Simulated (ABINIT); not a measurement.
Records of electronic-structure calculations. Some values are withheld and marked by numbers in brackets.

## InGeH3 (Pm-3m): zone-centre phonons

The structure is cubic, space group Pm-3m (No. 221). The conventional cell has a = 3.971 Å, b = 3.971 Å, c = 3.971 Å, α = 90.00°, β = 90.00°, γ = 90.00°. Nearest to In lie 12 H at 2.81 Å. Nearest to Ge lie 6 H at 1.99 Å. Nearest to H lie 2 Ge at 1.99 Å. Farther neighbours are not listed.

* method: DFT PBE, scalar-relativistic, plane waves, PseudoDojo norm-conserving pseudopotentials
* program: ABINIT 10.8.3
* settings of one run: cutoff 43 Ha, 6×6×6 k-mesh, ecutsm 3 Ha, nonlocal form spherical harmonics, fermi-dirac occupations, smearing width 0.01 Ha, q point (0, 0, 0), tolvrs 1.00e-10
* notes: The structure was built from a prototype and need not be the compound’s stable phase. In a metal the frequencies hang on the k mesh and the smearing, most of all near Kohn anomalies.
* space group after relaxation: Pm-3m
* volume per atom: 12.5 Å³
* highest optical zone-centre mode (no LO-TO term): [1]
* lowest optical zone-centre mode: [2]
* imaginary optical modes at the zone centre (no q mesh in this session): yes

Fill in the bracketed values.

[1] highest optical zone-centre mode (no LO-TO term) (InGeH3): 519.0 cm⁻¹. At the PBE level the optical modes of InGeH3 (Pm-3m) at the zone centre run from 986i to 519 cm⁻¹, so the structure is a saddle point, with 3 modes beyond 10i cm⁻¹ there.
[2] lowest optical zone-centre mode (InGeH3): -986.2 cm⁻¹. At the PBE level the optical modes of InGeH3 (Pm-3m) at the zone centre run from 986i to 519 cm⁻¹, so the structure is a saddle point, with 3 modes beyond 10i cm⁻¹ there.

Wall times in the study that this comes from, which may hold more runs than are used here (ABINIT, PBE, InGeH3, 5 atoms), on shared hosts:

| run | k-mesh | cutoff | hardware | runs | wall time |
| --- | --- | --- | --- | --- | --- |
| single point | 4×4×4 | 43 Ha | 4 MPI ranks of Arm Neoverse V2 | 1 | 17 s |
| relax cell and atoms | 4×4×4 | 34.4 Ha | 4 MPI ranks of Arm Neoverse V2 | 2 | 15 to 76 s each |
| relax cell and atoms | 6×6×6 | 43 Ha | 4 MPI ranks of Arm Neoverse V2 | 1 | 68 s |
| single point | 6×6×6 | 43 Ha | 4 MPI ranks of Arm Neoverse V2 | 1 | 27 s |
| zone-centre linear response | 6×6×6 | 43 Ha | 4 MPI ranks of Arm Neoverse V2 | 1 | 2.7 min |
| zone-centre analysis | 6×6×6 | 43 Ha | 1 thread of Arm Neoverse V2 | 1 | 0.5 s |

Each time is that of one step. Some steps read the files of earlier runs, which need not all be listed here.

[Hosts, paths, dates, database ids (printed as entryN), source tags and the programs' standing remarks are cut or masked in the printed files.]
